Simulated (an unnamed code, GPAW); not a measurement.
## Geometry or basis: what sets the conductance of tolane-4,4'-dithiol between two Cu chains

How well does tolane-4,4'-dithiol between two Cu chains conduct once its atoms have relaxed, and how much do cheaper levels lose?

Method: unnamed-code plane waves; relaxation of the junction with the lead ends held; PAW set soft_1, in the first sound run; inputs show where later runs differ, in GPAW 26.7.0 and the unnamed code.

**1. Set-up**

The cell holds 36 atoms: 12 Cu, 2 S, 8 H and 14 C. Its edges and angles: a = 12.420 Å, b = 13.639 Å, c = 40.486 Å, α = 90.0°, β = 90.0°, γ = 90.0°. Regions: left lead, 6 atoms (6 Cu); channel, 24 atoms (2 S, 8 H and 14 C); right lead, 6 atoms (6 Cu). Vacuum lies along a and b. The structure is stacked along c, and the current runs across the ab planes.

**2. Relaxation**

Transmission follows bond lengths closely, so the atoms between the held lead ends are relaxed first, from a slightly shaken start that lets symmetry break.

input.yaml reads:

```yaml
crystal:
  lattice:
    - [12.4199550294, 0.0, 0.0]
    - [0.0, 13.6394318595, 0.0]
    - [0.0, 0.0, 40.4856274977]
  atoms:
    - { symbol: Cu, position: [0.5, 0.5, 0.028405142] }
    - { symbol: Cu, position: [0.5, 0.5, 0.0852154261] }
    - { symbol: Cu, position: [0.5, 0.5, 0.1420257102] }
    - { symbol: Cu, position: [0.5, 0.5, 0.1988359943] }
    - { symbol: Cu, position: [0.4973192998, 0.4993666833, 0.2554512955] }
    - { symbol: Cu, position: [0.499427975, 0.5024608101, 0.3125551972] }
    - { symbol: S, position: [0.3966049584, 0.3864540459, 0.3395193175] }
    - { symbol: H, position: [0.5967226742, 0.4176258008, 0.3767516876] }
    - { symbol: C, position: [0.4245443419, 0.3858541561, 0.3843372031] }
    - { symbol: C, position: [0.5291795951, 0.4027994245, 0.3931750269] }
    - { symbol: H, position: [0.2624294981, 0.3597368638, 0.3974605273] }
    - { symbol: C, position: [0.343433918, 0.3731073862, 0.4058665127] }
    - { symbol: C, position: [0.5514513317, 0.4048430788, 0.4281274049] }
    - { symbol: H, position: [0.6337491313, 0.416713235, 0.4366639103] }
    - { symbol: C, position: [0.3691790035, 0.3753147976, 0.4401845578] }
    - { symbol: C, position: [0.4744658937, 0.3891625597, 0.4508301789] }
    - { symbol: H, position: [0.3014740881, 0.3631678034, 0.4570563316] }
    - { symbol: C, position: [0.4939651189, 0.3945078823, 0.4851347026] }
    - { symbol: C, position: [0.510391761, 0.3934102269, 0.5152463223] }
    - { symbol: C, position: [0.5360566476, 0.3907056578, 0.5486607723] }
    - { symbol: H, position: [0.5767730782, 0.2408820993, 0.552001876] }
    - { symbol: H, position: [0.5027583365, 0.5506036945, 0.5542932002] }
    - { symbol: C, position: [0.5703072849, 0.3063797627, 0.5647513858] }
    - { symbol: C, position: [0.5272812432, 0.4844287166, 0.5670324519] }
    - { symbol: C, position: [0.59596856, 0.306002478, 0.5992713583] }
    - { symbol: C, position: [0.5518575809, 0.4816536192, 0.6015941811] }
    - { symbol: H, position: [0.6153808643, 0.2396263871, 0.6111844253] }
    - { symbol: H, position: [0.5494361924, 0.5516129421, 0.613996938] }
    - { symbol: C, position: [0.5816592805, 0.3940525742, 0.6175192992] }
    - { symbol: S, position: [0.6167341225, 0.3918526323, 0.6584606204] }
    - { symbol: Cu, position: [0.4986734927, 0.5006742259, 0.6884228772] }
    - { symbol: Cu, position: [0.4981236789, 0.4995596041, 0.7451092268] }
    - { symbol: Cu, position: [0.5, 0.5, 0.8011640057] }
    - { symbol: Cu, position: [0.5, 0.5, 0.8579742898] }
    - { symbol: Cu, position: [0.5, 0.5, 0.9147845739] }
    - { symbol: Cu, position: [0.5, 0.5, 0.971594858] }
kpoints:
  mp_grid: { grid: [1, 1, 2] }
hamiltonian:
  xc: pbe
  pseudopotentials: { kind: paw, paw: { folder: soft_1 } }
scf:
  occupations: { method: fermi_dirac, width: 0.1 }
relax:
  f_tol: 0.03
  max_steps: 80
  constraints: [{ sites: [0, 1, 2, 3, 32, 33, 34, 35] }]
```

Run with:

```bash
$ dft run input.yaml --threads 4 --pin off --max-ram 8192MiB --backend cpu --events-out ev --progress --plain --runs-dir out
```

Numbers of over 12 decimals in the logs are rounded to 6 here.

What it wrote:

```text
Engine: dft, aarch64-unknown-linux-gnu
Pseudopotentials: kind: paw
Pseudopotential: Cu, paw, valence charge 19, recommended cutoff 420 eV (normal), soft_1/Cu.paw
Pseudopotential: S, paw, valence charge 6, recommended cutoff 420 eV (normal), soft_1/S.paw
Pseudopotential: H, paw, valence charge 1, recommended cutoff 420 eV (normal), soft_1/H.paw
Pseudopotential: C, paw, valence charge 4, recommended cutoff 420 eV (normal), soft_1/C.paw
Functional definition: PBE
  parameter kappa = 0.804
  parameter beta = 0.066725
  exchange = pbe_x(kappa = kappa, mu = beta*pi^2/3)
  correlation = pbe_c(beta = beta)
Crystal: 36 atoms, lattice volume = 6858.311 Å³
Basis set: ecut = 420 eV, 134115 PW (Γ), exchange–correlation on 180×192×576 points (8 copies of the dense FFT grid, shifted against one another)
Bands: 188, of which v1, the nominal top of the filled ones, is band 152 counted from 1 (151 counted from 0)
Symmetry: 1 space group operations
Space group: P1 (ITA 1), of the structure as read, at distance tolerance 1.9e-4 Å
k-points: 2
Non-local potential: Cu, projectors of the file, l = 0: 3, l = 1: 2, l = 2: 3, l = 3: 1
Non-local potential: S, projectors of the file, l = 0: 2, l = 1: 2, l = 2: 1
Non-local potential: H, projectors of the file, l = 0: 2, l = 1: 1
Non-local potential: C, projectors of the file, l = 0: 2, l = 1: 2, l = 2: 1
PAW form: soft (Blöchl's): semilocal exchange-correlation on the pseudo side does not see the compensation charge
PAW one-centre angular grid: Cu, 590 points (default); XC on 64 Gauss nodes
PAW one-centre angular grid: S, 110 points (default); XC on 64 Gauss nodes
PAW one-centre angular grid: H, 110 points (default); XC on 64 Gauss nodes
PAW one-centre angular grid: C, 110 points (default); XC on 64 Gauss nodes
Initial density: superposition of atomic densities (neutral atoms: chi_scale 0, normalization atom)
Initial wavefunctions: pseudopotential atomic-orbital guess
Functional: x = pbe(κ = 0.804, μ = 0.219515), c = pbe(β = 0.066725)
SCF iter   1: F=—  HF=-84948.154423 eV  |F-HF|=—  |Δ(HF+E_count)|=         —  Δρ=5.89e-2  dr2=4.94e2  ethr=3.10e-3  ⟨swp⟩=14.0  Hψ=1901  notcnv=0  defer=28
preconditioner: auto → LDOS  [metal: Δε(μ)=0.035 eV  Ē_g=6.114 eV  σ=0.100 eV  W_gap=0.09  n_scr=500 (ndim 8)  ℏωp=6.2 eV  f_vac=0.849  D(μ)=48.61/eV (n_scr^D=174)  β→1.0]
SCF iter   2: F=—  HF=-85248.107077 eV  |F-HF|=—  |Δ(HF+E_count)|=    3.00e2  Δρ=8.22e-2  dr2=6.70e3  ethr=3.10e-3  ⟨swp⟩=40.5  Hψ=7443  notcnv=0  defer=26  recentre
SCF iter   3: F=—  HF=-84931.215379 eV  |F-HF|=—  |Δ(HF+E_count)|=    3.17e2  Δρ=2.55e-2  dr2=3.92e1  ethr=3.10e-3  ⟨swp⟩=23.5  Hψ=4954  notcnv=0  defer=14
SCF iter   4: F=—  HF=-84922.051447 eV  |F-HF|=—  |Δ(HF+E_count)|=    9.16e0  Δρ=9.49e-3  dr2=1.18e1  ethr=3.10e-3  ⟨swp⟩=4.0  Hψ=981  notcnv=0  defer=41
SCF iter   5: F=—  HF=-84920.522429 eV  |F-HF|=—  |Δ(HF+E_count)|=    1.53e0  Δρ=4.33e-3  dr2=6.47e0  ethr=3.10e-3  ⟨swp⟩=5.0  Hψ=652  notcnv=0  defer=37
SCF iter   6: F=—  HF=-84920.057770 eV  |F-HF|=—  |Δ(HF+E_count)|=   4.65e-1  Δρ=2.41e-3  dr2=4.08e0  ethr=2.13e-3  ⟨swp⟩=2.5  Hψ=504  notcnv=0  defer=37
SCF iter   7: F=—  HF=-84919.627016 eV  |F-HF|=—  |Δ(HF+E_count)|=   4.31e-1  Δρ=1.54e-3  dr2=2.24e0  ethr=1.34e-3  ⟨swp⟩=3.5  Hψ=750  notcnv=0  defer=40
SCF iter   8: F=—  HF=-84919.323033 eV  |F-HF|=—  |Δ(HF+E_count)|=   3.04e-1  Δρ=1.27e-3  dr2=8.56e-1  ethr=7.37e-4  ⟨swp⟩=4.0  Hψ=683  notcnv=0  defer=40
SCF iter   9: F=—  HF=-84919.185562 eV  |F-HF|=—  |Δ(HF+E_count)|=   1.37e-1  Δρ=2.58e-3  dr2=1.07e0  ethr=2.82e-4  ⟨swp⟩=3.0  Hψ=566  notcnv=0  defer=40
SCF iter  10: F=—  HF=-84919.172327 eV  |F-HF|=—  |Δ(HF+E_count)|=   1.32e-2  Δρ=2.43e-3  dr2=9.82e-1  ethr=2.82e-4  ⟨swp⟩=2.0  Hψ=394  notcnv=0  defer=39
SCF iter  11: F=—  HF=-84919.166471 eV  |F-HF|=—  |Δ(HF+E_count)|=   5.86e-3  Δρ=8.74e-4  dr2=9.61e-2  ethr=2.82e-4  ⟨swp⟩=1.0  Hψ=334  notcnv=0  defer=39
SCF iter  12: F=—  HF=-84919.161314 eV  |F-HF|=—  |Δ(HF+E_count)|=   5.16e-3  Δρ=4.49e-4  dr2=2.26e-2  ethr=3.16e-5  ⟨swp⟩=2.0  Hψ=507  notcnv=0  defer=41
SCF iter  13: F=—  HF=-84919.160573 eV  |F-HF|=—  |Δ(HF+E_count)|=   7.41e-4  Δρ=1.99e-4  dr2=7.04e-3  ethr=7.43e-6  ⟨swp⟩=2.0  Hψ=473  notcnv=0  defer=41
SCF iter  14: F=—  HF=-84919.162867 eV  |F-HF|=—  |Δ(HF+E_count)|=   2.29e-3  Δρ=2.97e-4  dr2=2.30e-2  ethr=2.32e-6  ⟨swp⟩=2.0  Hψ=526  notcnv=0  defer=41
SCF iter  15: F=—  HF=-84919.162174 eV  |F-HF|=—  |Δ(HF+E_count)|=   6.93e-4  Δρ=9.54e-5  dr2=1.23e-3  ethr=2.32e-6  ⟨swp⟩=1.0  Hψ=356  notcnv=0  defer=42
SCF iter  16: F=—  HF=-84919.162112 eV  |F-HF|=—  |Δ(HF+E_count)|=   6.22e-5  Δρ=6.91e-5  dr2=3.03e-4  ethr=4.04e-7  ⟨swp⟩=2.5  Hψ=531  notcnv=0  defer=42
SCF iter  17: F=—  HF=-84919.162291 eV  |F-HF|=—  |Δ(HF+E_count)|=   1.79e-4  Δρ=2.68e-5  dr2=5.97e-5  ethr=9.97e-8  ⟨swp⟩=2.0  Hψ=492  notcnv=0  defer=42
SCF iter  18: F=—  HF=-84919.162392 eV  |F-HF|=—  |Δ(HF+E_count)|=   1.01e-4  Δρ=1.63e-5  dr2=2.16e-5  ethr=7.40e-9  ⟨swp⟩=5.0  Hψ=1198  notcnv=0
SCF iter  19: F=-84919.162487 eV  HF=-84919.162449 eV  |F-HF|=3.80e-5  |Δ(HF+E_count)|=   5.67e-5  Δρ=8.51e-6  dr2=5.92e-6  ethr=7.09e-9  ⟨swp⟩=3.0  Hψ=1185  notcnv=0
SCF 1 converged in 19 iterations: F = -84919.162487 eV  dr2 = 5.92e-6
  greatest PAW one-centre occupation: 1.000 electrons in one spin orbital (limit 2), on the Cu atom at site 30 (counted from 0), in its partial waves of l = 0
relax step   1: F+E_penalty+E_count = -84919.16248672 eV  Δ(F+E_penalty+E_count) = +0.000e0 eV  max|allowed force component| = 4.486e0 eV/Å  Δτ_max = 0.0000 Å  (19 SCF iters, dr2 threshold 2.25e-5 eV, accepted)
Initial density: handed on by an earlier stage of this run
Initial wavefunctions: those handed on with the density
iter 1 solved again at ethr=4.51e-4 eV; its pass at ethr=3.10e-3 eV (dr2=1.37e0 eV) is discarded
SCF iter   1: F=—  HF=-84920.403965 eV  |F-HF|=—  |Δ(HF+E_count)|=         —  Δρ=4.97e-3  dr2=1.30e0  ethr=4.51e-4  ⟨swp⟩=1.0  Hψ=1215  notcnv=0  defer=36
preconditioner: auto → LDOS  [insulator: Δε(μ)=0.424 eV  Ē_g=7.213 eV  σ=0.100 eV  W_gap=0.54  n_scr=500 (ndim 8)  ℏωp=6.5 eV  f_vac=0.865  D(μ)=15.88/eV (n_scr^D=28)  ε∞_Penn≈1.8  β→1.0]
SCF iter   2: F=—  HF=-84920.254083 eV  |F-HF|=—  |Δ(HF+E_count)|=   1.50e-1  Δρ=2.14e-3  dr2=4.72e-1  ethr=4.27e-4  ⟨swp⟩=3.0  Hψ=790  notcnv=0  defer=36
SCF iter   3: F=—  HF=-84920.186758 eV  |F-HF|=—  |Δ(HF+E_count)|=   6.73e-2  Δρ=1.70e-3  dr2=1.59e-1  ethr=1.55e-4  ⟨swp⟩=3.0  Hψ=712  notcnv=0  defer=36
SCF iter   4: F=—  HF=-84920.171491 eV  |F-HF|=—  |Δ(HF+E_count)|=   1.53e-2  Δρ=5.28e-4  dr2=1.90e-2  ethr=5.23e-5  ⟨swp⟩=2.0  Hψ=562  notcnv=0  defer=36
[...]
SCF iter   3: F=—  HF=-84921.310468 eV  |F-HF|=—  |Δ(HF+E_count)|=   1.22e-1  Δρ=3.65e-4  dr2=6.02e-3  ethr=1.27e-4  ⟨swp⟩=3.0  Hψ=576  notcnv=0  defer=42
SCF iter   4: F=—  HF=-84921.311036 eV  |F-HF|=—  |Δ(HF+E_count)|=   5.68e-4  Δρ=4.85e-4  dr2=9.53e-3  ethr=1.98e-6  ⟨swp⟩=2.0  Hψ=640  notcnv=0  defer=42
SCF iter   5: F=—  HF=-84921.310119 eV  |F-HF|=—  |Δ(HF+E_count)|=   9.18e-4  Δρ=6.53e-5  dr2=2.19e-4  ethr=1.98e-6  ⟨swp⟩=2.5  Hψ=636  notcnv=0  defer=42
SCF iter   6: F=—  HF=-84921.310258 eV  |F-HF|=—  |Δ(HF+E_count)|=   1.40e-4  Δρ=3.42e-5  dr2=6.88e-5  ethr=7.20e-8  ⟨swp⟩=2.0  Hψ=616  notcnv=0  defer=42
SCF iter   7: F=—  HF=-84921.310927 eV  |F-HF|=—  |Δ(HF+E_count)|=   6.68e-4  Δρ=1.44e-5  dr2=1.54e-5  ethr=2.26e-8  ⟨swp⟩=2.0  Hψ=510  notcnv=0  defer=42
SCF iter   8: F=—  HF=-84921.310949 eV  |F-HF|=—  |Δ(HF+E_count)|=   2.29e-5  Δρ=6.36e-6  dr2=3.96e-6  ethr=5.06e-9  ⟨swp⟩=2.0  Hψ=503  notcnv=0  defer=42
SCF iter   9: F=—  HF=-84921.310963 eV  |F-HF|=—  |Δ(HF+E_count)|=   1.32e-5  Δρ=3.80e-6  dr2=1.53e-6  ethr=1.30e-9  ⟨swp⟩=2.0  Hψ=512  notcnv=0  defer=42
SCF iter  10: F=—  HF=-84921.310965 eV  |F-HF|=—  |Δ(HF+E_count)|=   2.42e-6  Δρ=2.55e-6  dr2=5.67e-7  ethr=5.03e-10  ⟨swp⟩=2.0  Hψ=526  notcnv=0  defer=42
SCF iter  11: F=—  HF=-84921.310965 eV  |F-HF|=—  |Δ(HF+E_count)|=   1.25e-7  Δρ=1.28e-6  dr2=1.33e-7  ethr=1.86e-10  ⟨swp⟩=2.0  Hψ=475  notcnv=0  defer=42
SCF iter  12: F=-84921.310967 eV  HF=-84921.310966 eV  |F-HF|=7.24e-7  |Δ(HF+E_count)|=   6.48e-7  Δρ=5.64e-7  dr2=2.23e-8  ethr=3.29e-11  ⟨swp⟩=4.5  Hψ=1196  notcnv=0
SCF 34 converged in 12 iterations: F = -84921.310967 eV  dr2 = 2.23e-8
relax step  34: F+E_penalty+E_count = -84921.31096661 eV  Δ(F+E_penalty+E_count) = -9.141e-4 eV  max|allowed force component| = 2.502e-2 eV/Å  Δτ_max = 0.0944 Å  (12 SCF iters, accepted)
NSCF: frozen V_eff on 2 k-points
the band table was solved once a step of the walk had ended and its energy, with any forces and stress, was formed, with the checks that follow a solve (2262 applications of the Hamiltonian). They found nothing against the state; the energy, forces and stress were not computed again (output.eigenvalues in the input reference)
SCF converged after 12 iterations
Free energy (F): -84921.310967 eV
Harris-Foulkes:  -84921.310966 eV  (|F-HF|=7.24e-7)
Internal energy: -84920.789586 eV  (E = F + TS)
E sigma→0 (E₀):  -84921.050276 eV
Entropy (-TS):   -0.521380 eV (-14.483 meV/atom)
Fermi energy:    -4.285194 eV
--- Per-component energies (eV) ---
  E_band       = -9607.745098
  E_kinetic    = 4676.991103
  E_local      = -161679.400976  (includes V_loc(G=0)·N_el)
  E_nonlocal   = 11249.814683
  E_hartree    = 73755.150228
  E_xc         = -1682.467098
  E_vxc        = -2063.157914  (∫ρ·V_xc dr)
  E_paw        = -24546.461676  (= ΣΔE_a)
  E_vpaw       = -9302.303097  (= ΣTr[D̂ρ^β])
  E_aug_tail   = 0.003306  (compensation charges beyond the density's cutoff)
  E_ewald      = 13305.580845
  E_smearing   = -0.521380  (= −TS)
  E_closure    = -0.000000  (closes the sum)
  Σ components = -84921.310967   (vs F -84921.310967, Δ=0.00e0)
--- Forces (eV/Å), atoms counted from 1 ---
  atom   1  Cu    -0.00570573    -0.00826233     0.07446544
  atom   2  Cu    -0.00902728    -0.01601508    -0.07335947
  atom   3  Cu     0.05436248     0.07634579     0.07831892
  atom   4  Cu    -0.04598028    -0.06540931     0.36276140
  atom   5  Cu    -0.00593804    -0.00337349    -0.00581459
  atom   6  Cu     0.00415131     0.00716518     0.00448093
  atom   7  S     -0.01037312    -0.00168680    -0.01502198
  atom   8  H      0.00519342    -0.00094434    -0.00418976
  atom   9  C      0.01608181    -0.01476513     0.02502444
  atom  10  C     -0.01133678     0.00980021    -0.01354481
  atom  11  H     -0.00004359     0.00188613     0.00155327
  atom  12  C     -0.00018056     0.01114301    -0.00393582
  atom  13  C     -0.00379681    -0.00116632     0.01385290
  atom  14  H      0.00168409    -0.00361285    -0.00268343
  atom  15  C      0.00290708    -0.00209022     0.00420424
  atom  16  C     -0.00182144     0.00836177    -0.02050290
  atom  17  H     -0.00374973     0.00041917     0.00316254
  atom  18  C      0.00722593    -0.00824749     0.01487237
  atom  19  C     -0.00054678    -0.00368237    -0.01860811
  atom  20  C     -0.00772319     0.00678671     0.01587865
  atom  21  H      0.00365820    -0.00109547    -0.00123845
  atom  22  H     -0.00315794     0.00107663    -0.00058952
  atom  23  C      0.00339532    -0.00086605    -0.00203997
  atom  24  C      0.00737074    -0.00265795    -0.00675028
  atom  25  C     -0.00808099     0.00000061     0.00019234
  atom  26  C     -0.00066514    -0.00309852     0.00083736
  atom  27  H      0.00411783    -0.00096784    -0.00108895
  atom  28  H     -0.00328174     0.00096255     0.00032142
  atom  29  C      0.00513406     0.00497928    -0.00127085
  atom  30  S      0.01320176     0.00028311    -0.00647515
  atom  31  Cu    -0.01067896    -0.00136519     0.00817670
  atom  32  Cu     0.00206754     0.00258722     0.00265529
  atom  33  Cu     0.04102425     0.06310770    -0.35372530
  atom  34  Cu    -0.05526925    -0.08255568    -0.07810172
  atom  35  Cu     0.00996124     0.01800258     0.07211998
  atom  36  Cu     0.00578224     0.00887357    -0.07391156
  max |Σ_I F_I| component: 8.12e-5 eV/Å
--- Band table (eV) ---
  k-point 0: bands = [... 148 lower, -4.5763, -4.5186, -4.5159, -4.4777, -4.2527, -3.8763, -3.0613, -2.2330, ... 32 higher]
  k-point 1: bands = [... 148 lower, -4.5693, -4.5244, -4.5177, -4.4069, -4.3147, -3.8598, -3.0685, -2.2108, ... 32 higher]
--- Relaxed structure (34 steps of the walk, 34 accepted, 0 SCFs on fresh bases) ---
  F+E_penalty+E_count = -84921.31096661 eV   max|allowed force component| = 2.502e-2 eV/Å
  atoms:
    - { symbol: Cu, position: [0.5, 0.500000, 0.028405142] }
    - { symbol: Cu, position: [0.5, 0.500000, 0.0852154261] }
    - { symbol: Cu, position: [0.5, 0.500000, 0.1420257102] }
    - { symbol: Cu, position: [0.5, 0.500000, 0.1988359943] }
    - { symbol: Cu, position: [0.548193, 0.568672, 0.249727] }
    - { symbol: Cu, position: [0.477359, 0.506143, 0.298944] }
    - { symbol: S, position: [0.373095, 0.509299, 0.340924] }
    - { symbol: H, position: [0.586886, 0.474763, 0.375452] }
    - { symbol: C, position: [0.417405, 0.507952, 0.381843] }
    - { symbol: C, position: [0.522991, 0.488319, 0.393325] }
    - { symbol: H, position: [0.254912, 0.541500, 0.397664] }
    - { symbol: C, position: [0.336560, 0.525665, 0.405980] }
    - { symbol: C, position: [0.545782, 0.485571, 0.426847] }
    - { symbol: H, position: [0.627610, 0.470042, 0.435048] }
    - { symbol: C, position: [0.359093, 0.522646, 0.439364] }
    - { symbol: C, position: [0.464650, 0.502127, 0.451038] }
    - { symbol: H, position: [0.295210, 0.536105, 0.457245] }
    - { symbol: C, position: [0.486126, 0.498556, 0.485211] }
    - { symbol: C, position: [0.501270, 0.495553, 0.515283] }
    - { symbol: C, position: [0.523761, 0.491177, 0.549384] }
    - { symbol: H, position: [0.691692, 0.452691, 0.542430] }
    - { symbol: H, position: [0.362609, 0.527554, 0.566072] }
    - { symbol: C, position: [0.629117, 0.467775, 0.560597] }
    - { symbol: C, position: [0.444242, 0.509722, 0.573910] }
    - { symbol: C, position: [0.653008, 0.463840, 0.593880] }
    - { symbol: C, position: [0.468473, 0.506285, 0.607337] }
    - { symbol: H, position: [0.734409, 0.445632, 0.601855] }
    - { symbol: H, position: [0.405905, 0.521578, 0.625494] }
    - { symbol: C, position: [0.573879, 0.483860, 0.618341] }
    - { symbol: S, position: [0.620185, 0.481663, 0.659067] }
    - { symbol: Cu, position: [0.518173, 0.487871, 0.701451] }
    - { symbol: Cu, position: [0.451086, 0.426353, 0.751252] }
    - { symbol: Cu, position: [0.5, 0.500000, 0.801164] }
    - { symbol: Cu, position: [0.5, 0.500000, 0.8579742898] }
    - { symbol: Cu, position: [0.5, 0.500000, 0.9147845739] }
    - { symbol: Cu, position: [0.5, 0.500000, 0.971595] }
```

Wall time 37 min (4 threads of Arm Neoverse V1, shared host); peak memory 7.3 GiB; 2.4 h of CPU time.

Step by step (22 of 34):

```
step  energy less that of the first step (eV)  largest force component (eV/Å)
   1                                   0.0000                          4.4863
   3                                  -1.3224                          1.4738
   4                                  -1.4921                          0.2380
   6                                  -1.6533                          0.1701
   7                                  -1.7341                          0.1807
   9                                  -1.8379                          0.0976
  10                                  -1.8613                          0.1840
  12                                  -1.8916                          0.1134
  14                                  -1.9250                          0.1003
  15                                  -1.9404                          0.1363
  17                                  -1.9745                          0.2012
  18                                  -2.0013                          0.1756
  20                                  -2.0426                          0.1639
  21                                  -2.0594                          0.1663
  23                                  -2.0910                          0.0825
  25                                  -2.1111                          0.0872
  26                                  -2.1173                          0.1014
  28                                  -2.1299                          0.1078
  29                                  -2.1360                          0.1201
  31                                  -2.1420                          0.0864
  32                                  -2.1454                          0.0412
  34                                  -2.1485                          0.0250
```

The atoms that moved most (Å):

```
atom      dx     dy      dz  length
 H21   1.427  2.889  -0.388   3.246
 H27   1.478  2.810  -0.378   3.197
 H11  -0.093  2.479   0.008   2.481
 H17  -0.078  2.359   0.008   2.360
 C23   0.730  2.201  -0.168   2.325
 C25   0.708  2.153  -0.218   2.277
 C12  -0.085  2.081   0.005   2.083
 C15  -0.125  2.010  -0.033   2.014
```

This step gave:

| Quantity | Value |
| --- | --- |
| free energy | -84921.3110 eV |
| smearing term TS | 0.5214 eV |
| symmetry operations | 1 |

The relaxation lowered the energy of the cell by 2.15 eV.

(Continued in part 2 of 4.)

[Logs are printed without paths, hosts, clocks, repeated set-up lines and the standing remarks that a program may print on its own settings, such as how far it seeks lower states.]

[Hosts, paths, dates, database ids (printed as entryN), source tags and the programs' standing remarks are cut or masked in the printed files.]
